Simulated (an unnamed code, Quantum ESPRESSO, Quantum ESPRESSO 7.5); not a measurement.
## black arsenene, 1 layer: biaxial strain by an ASE script

How do the band edges of black arsenene, 1 layer move against the vacuum when the sheet is stretched?

Main program and level: Quantum ESPRESSO 7.5; plane-wave DFT, PBE, GBRV ultrasoft pseudopotentials (geometry by the unnamed code with PAW datasets; geometry under PBE).

Most raw output is cut from this account.

## 1. Set-up

The cell holds 4 atoms: 4 As. Its edges and angles: a = 4.750 Å, b = 3.680 Å, c = 17.480 Å, α = 90.0°, β = 90.0°, γ = 90.0°. It derives from As. Vacuum lies along c.

Coordinates:

```cif
data_structure
_symmetry_space_group_name_H-M 'P 1'
_symmetry_Int_Tables_number 1
_cell_length_a 4.7500
_cell_length_b 3.6800
_cell_length_c 17.4800
_cell_angle_alpha 90.000
_cell_angle_beta 90.000
_cell_angle_gamma 90.000
_cell_volume 305.55
loop_
_atom_site_label
_atom_site_type_symbol
_atom_site_fract_x
_atom_site_fract_y
_atom_site_fract_z
_atom_site_occupancy
As1 As 0.09000 0.00000 0.42906 1
As2 As 0.41000 0.50000 0.43478 1
As3 As 0.91000 0.00000 0.57094 1
As4 As 0.59000 0.50000 0.56522 1
```

## 2. Relaxation with the unnamed code

A relaxation in the unnamed code fixes the structure of this slab for the runs on it.

File input.yaml:

```yaml
crystal:
  lattice:
    - [4.75, 0.0, 0.0]
    - [0.0, 3.68, 0.0]
    - [0.0, 0.0, 17.48]
  atoms:
    - { symbol: As, position: [0.09, 0.0, 0.4290617849] }
    - { symbol: As, position: [0.41, 0.5, 0.4347826087] }
    - { symbol: As, position: [0.91, 0.0, 0.5709382151] }
    - { symbol: As, position: [0.59, 0.5, 0.5652173913] }
kpoints:
  mp_grid: { grid: [8, 8, 1] }
hamiltonian:
  xc: pbe
scf:
  occupations: { method: fermi_dirac, width: 0.05 }
  convergence: { dr2_threshold: 1.0e-08 }
efield:
  axis: 3
  dipole_correction: true
  ramp_position: 0.97
  ramp_width: 0.04
relax:
  f_tol: 0.01
  cell: { fix: [c, alpha, beta] }
output:
  write_potential: true
  write_density: true
  volumetric_format: npy
```

Started as:

```
$ dft run input.yaml --threads 4 --pin off --max-ram 8192MiB --backend cpu --events-out ev --progress --plain --runs-dir out
```

The job ended after 53 s (4 threads of Arm Neoverse N1, shared host; peak memory 0.66 GiB; 3.4 min of CPU time).

The steps of the relaxation:

| step | energy less that of the first step (eV) | largest force component (eV/Å) | pressure (GPa) | volume (Å³) |
| --- | --- | --- | --- | --- |
| 1 | 0.0000 | 1.5995 | 1.29 | 305.55 |
| 2 | -0.2561 | 0.5444 | 0.18 | 299.98 |
| 3 | -0.3473 | 0.0514 | 0.12 | 304.76 |
| 4 | -0.3484 | 0.0148 | 0.00 | 306.36 |
| 5 | -0.3484 | 0.0014 | 0.00 | 306.55 |
| 6* | -0.3485 | 0.0014 | 0.00 | 306.55 |

Relaxation steps marked * repeat the geometry before them on a plane-wave basis chosen anew for their cell, so energy and pressure can jump there.

| cell as run | before | after | change |
| --- | --- | --- | --- |
| a (Å) | 4.750 | 4.762 | +0.3 % |
| b (Å) | 3.680 | 3.683 | +0.1 % |

The atoms that moved most (Å, along periodic axes as changes of fractional coordinates times the final cell, across vacuum about the mean position):

| atom | dx | dy | dz | length |
| --- | --- | --- | --- | --- |
| As4 | -0.087 | 0.000 | 0.057 | 0.104 |
| As2 | 0.087 | 0.000 | -0.057 | 0.104 |
| As3 | 0.087 | 0.000 | -0.043 | 0.097 |
| As1 | -0.087 | 0.000 | 0.043 | 0.097 |

The relaxed structure:

```cif
data_structure
_symmetry_space_group_name_H-M 'P 1'
_symmetry_Int_Tables_number 1
_cell_length_a 4.7620
_cell_length_b 3.6827
_cell_length_c 17.4800
_cell_angle_alpha 90.000
_cell_angle_beta 90.000
_cell_angle_gamma 90.000
_cell_volume 306.55
loop_
_atom_site_label
_atom_site_type_symbol
_atom_site_fract_x
_atom_site_fract_y
_atom_site_fract_z
_atom_site_occupancy
As1 As 0.07177 0.00000 0.43151 1
As2 As 0.42830 0.50000 0.43152 1
As3 As 0.92823 0.00000 0.56849 1
As4 As 0.57170 0.50000 0.56848 1
```

This step gave:

```
free energy                                                      : -19424.3884 eV
Fermi energy                                                     : -0.05398 eV
gap by band count                                                : 0.8220 eV
symmetry operations                                              : 2
dipole along the normal                                          : 4.91e-5 e·Å
vacuum level at the upper face over a Fermi level inside the gap : 4.206 eV
vacuum level at the lower face over a Fermi level inside the gap : 4.206 eV
```

## 3. The script

Under ESM bc1 levels count from the vacuum, or from the mean of the two vacuum levels where the sheet has a dipole, so band edges at unlike strains can be compared.

Level of this step: plane-wave DFT, PBE, GBRV ultrasoft pseudopotentials (Quantum ESPRESSO 7.5).

File run.py:

```python
import json
import numpy as np
from ase import Atoms
from ase.calculators.espresso import Espresso, EspressoProfile

profile = EspressoProfile(command='mpirun -n 4 pw.x -nk 4', pseudo_dir='../pseudo')
pseudopotentials = {'As': 'as_pbe_v1.uspp.F.UPF'}
system = {'ecutwfc': 40, 'ecutrho': 200, 'occupations': 'smearing', 'smearing': 'fd', 'degauss': 0.002}


def calculator(name, kpts, **extra):
    data = dict(control=dict(tprnfor=True, verbosity='high', disk_io='none'),
                system=system | extra,
                electrons=dict(conv_thr=1e-09, mixing_beta=0.4, mixing_mode='plain',
                               electron_maxstep=100))
    return Espresso(profile=profile, directory=name, pseudopotentials=pseudopotentials, kpts=kpts, input_data=data)


def centre(atoms):
    z = atoms.positions[:, 2]
    atoms.positions[:, 2] -= (z.max() + z.min()) / 2  # ESM wants the slab about z = 0
    return atoms

sheet = Atoms(
    ['As', 'As', 'As', 'As'],
    scaled_positions=[
        [0.0717664566, 0.0000000000, 0.4315115456],
        [0.4282984199, 0.5000000000, 0.4315161337],
        [0.9282336034, 0.0000000000, 0.5684884433],
        [0.5717015200, 0.5000000000, 0.5684838774]],
    cell=[
        [4.761955109269, 0.000000000000, 0.000000000000],
        [0.000000000000, 3.682718134029, 0.000000000000],
        [0.000000000000, 0.000000000000, 17.480000000000]],
    pbc=True)

rows = []
for strain in [-0.03, -0.015, 0.0, 0.015, 0.03]:
    atoms = sheet.copy()
    atoms.set_cell(sheet.cell.array * [[1 + strain], [1 + strain], [1]], scale_atoms=True)
    atoms = centre(atoms)
    atoms.calc = calculator(f's{strain:+.3f}', (8, 12, 1), assume_isolated='esm', esm_bc='bc1', nbnd=14)
    energy = atoms.get_potential_energy()
    levels = np.array([atoms.calc.get_eigenvalues(kpt=i) for i in range(len(atoms.calc.get_ibz_k_points()))])
    top, bottom = levels[:, 9].max(), levels[:, 10].min()
    direct = (levels[:, 10] - levels[:, 9]).min()
    rows.append([strain, energy, top, bottom, direct])
    print(f'strain {strain:+.3f}: E = {energy:.5f} eV, valence top {top:.3f}, conduction bottom {bottom:.3f}, '
          f'gap {bottom - top:.3f}, least direct gap {direct:.3f} eV')

x, energy, top, bottom, direct = np.array(rows).T
area = np.linalg.norm(np.cross(*sheet.cell[:2]))
stiffness = np.polyfit(x, energy, 2)[0] / area * 16.0218  # C11 + C12, heights clamped
print(f'valence and conduction edges move by {np.polyfit(x, top, 1)[0]:.2f} and {np.polyfit(x, bottom, 1)[0]:.2f} eV per unit biaxial strain')
print(f'C11 + C12 with clamped heights: {stiffness:.1f} N/m')
json.dump(dict(rows=rows, stiffness=stiffness), open('result.json', 'w'))
```

Started as:

```
$ OMP_NUM_THREADS=1 python run.py
```

Numbers from this step:

```
biaxial stiffness : 99.20 N/m
```

Table of band edge from the vacuum level by biaxial strain:

| biaxial strain (%) | valence top (eV) | conduction bottom (eV) |
| --- | --- | --- |
| -3.00 | -4.37 | -4.02 |
| -1.50 | -4.50 | -3.91 |
| 0.00 | -4.63 | -3.81 |
| 1.50 | -4.74 | -3.83 |
| 3.00 | -4.85 | -3.95 |

The gap by biaxial strain:

| biaxial strain (%) | on the mesh (eV) | least direct (eV) |
| --- | --- | --- |
| -3.00 | 0.348 | 0.453 |
| -1.50 | 0.591 | 0.689 |
| 0.00 | 0.818 | 0.911 |
| 1.50 | 0.910 | 0.910 |
| 3.00 | 0.901 | 0.901 |

The energy over the lowest by biaxial strain:

| biaxial strain (%) | energy over the lowest (meV) |
| --- | --- |
| -3.00 | 124 |
| -1.50 | 33.8 |
| 0.00 | 0 |
| 1.50 | 14.8 |
| 3.00 | 71.2 |

## 4. Running the series: PBE, SG15 norm-conserving

Level of this step: plane-wave DFT, PBE, SG15 norm-conserving pseudopotentials (Quantum ESPRESSO 7.5).

run.py is the input of step 3 with these lines changed:

```diff
@@ -6,4 +6,4 @@
 profile = EspressoProfile(command='mpirun -n 4 pw.x -nk 4', pseudo_dir='../pseudo')
-pseudopotentials = {'As': 'as_pbe_v1.uspp.F.UPF'}
-system = {'ecutwfc': 40, 'ecutrho': 200, 'occupations': 'smearing', 'smearing': 'fd', 'degauss': 0.002}
+pseudopotentials = {'As': 'As_ONCV_PBE-1.2.upf'}
+system = {'ecutwfc': 60, 'ecutrho': 240, 'occupations': 'smearing', 'smearing': 'fd', 'degauss': 0.002}
```

Started as:

```
$ OMP_NUM_THREADS=1 python run.py
```

This step gave:

```
biaxial stiffness : 96.99 N/m
```

Table of band edge from the vacuum level by biaxial strain:

| biaxial strain (%) | valence top (eV) | conduction bottom (eV) |
| --- | --- | --- |
| -3.00 | -4.36 | -4.01 |
| -1.50 | -4.50 | -3.90 |
| 0.00 | -4.62 | -3.80 |
| 1.50 | -4.74 | -3.82 |
| 3.00 | -4.84 | -3.93 |

The gap by biaxial strain:

| biaxial strain (%) | on the mesh (eV) | least direct (eV) |
| --- | --- | --- |
| -3.00 | 0.352 | 0.461 |
| -1.50 | 0.594 | 0.695 |
| 0.00 | 0.819 | 0.917 |
| 1.50 | 0.920 | 0.920 |
| 3.00 | 0.910 | 0.910 |

The energy over the lowest by biaxial strain:

| biaxial strain (%) | energy over the lowest (meV) |
| --- | --- |
| -3.00 | 115 |
| -1.50 | 30.2 |
| 0.00 | 0 |
| 1.50 | 17.3 |
| 3.00 | 75.5 |

## 5. The arithmetic

Under equal strain ε in the plane, E = A ((C11 + C22)/2 + C12) ε². From the points at ±1.5 %: d²E/dε² = (33.80 + 14.77 − 2 × 0.00) meV / 0.015² = 216 eV, and 216/(2 × 17.537 Å²) × 16.02 = 99 N/m.

## 6. Results

- (C11 + C22)/2 + C12, heights clamped, PBE, GBRV ultrasoft: 99 N/m
- gap on the mesh at zero strain, PBE, GBRV ultrasoft: 0.82 eV
- valence top below the vacuum at zero strain, PBE, GBRV ultrasoft: 4.63 eV
- shift of the valence top per unit biaxial strain, PBE, GBRV ultrasoft: -8.0 eV
- (C11 + C22)/2 + C12, heights clamped, PBE, SG15 norm-conserving: 97 N/m
- gap on the mesh at zero strain, PBE, SG15 norm-conserving: 0.82 eV
- valence top below the vacuum at zero strain, PBE, SG15 norm-conserving: 4.62 eV
- shift of the valence top per unit biaxial strain, PBE, SG15 norm-conserving: -8.0 eV

**Reading.** The sheet's biaxial stiffness comes to 99 N/m and its gap at zero strain to 0.82 eV (PBE, GBRV ultrasoft). From −3 % to +3 % the gap on the mesh goes from 0.35 to 0.90 eV; it is direct at some strains and indirect at others. The conduction bottom bends along the series, so the script's straight-line slope describes it poorly. Heights are clamped under strain, which makes a sheet with several atomic planes too stiff. Semilocal gaps are too small. Spin-orbit coupling is left out; depending on the atoms that carry the levels of interest, it can split and shift them by tens to hundreds of meV.

[Logs are printed without paths, hosts, clocks, repeated set-up lines and the standing remarks that a program may print on its own settings, such as how far it seeks lower states.]

[Hosts, paths, dates, database ids (printed as entryN), source tags and the programs' standing remarks are cut or masked in the printed files.]

[Maps of the electrostatic potential energy from the unnamed code leave out the sawtooth potential of an applied field or a dipole correction, so their vacuum need not be flat; planar profiles and work functions include it.]
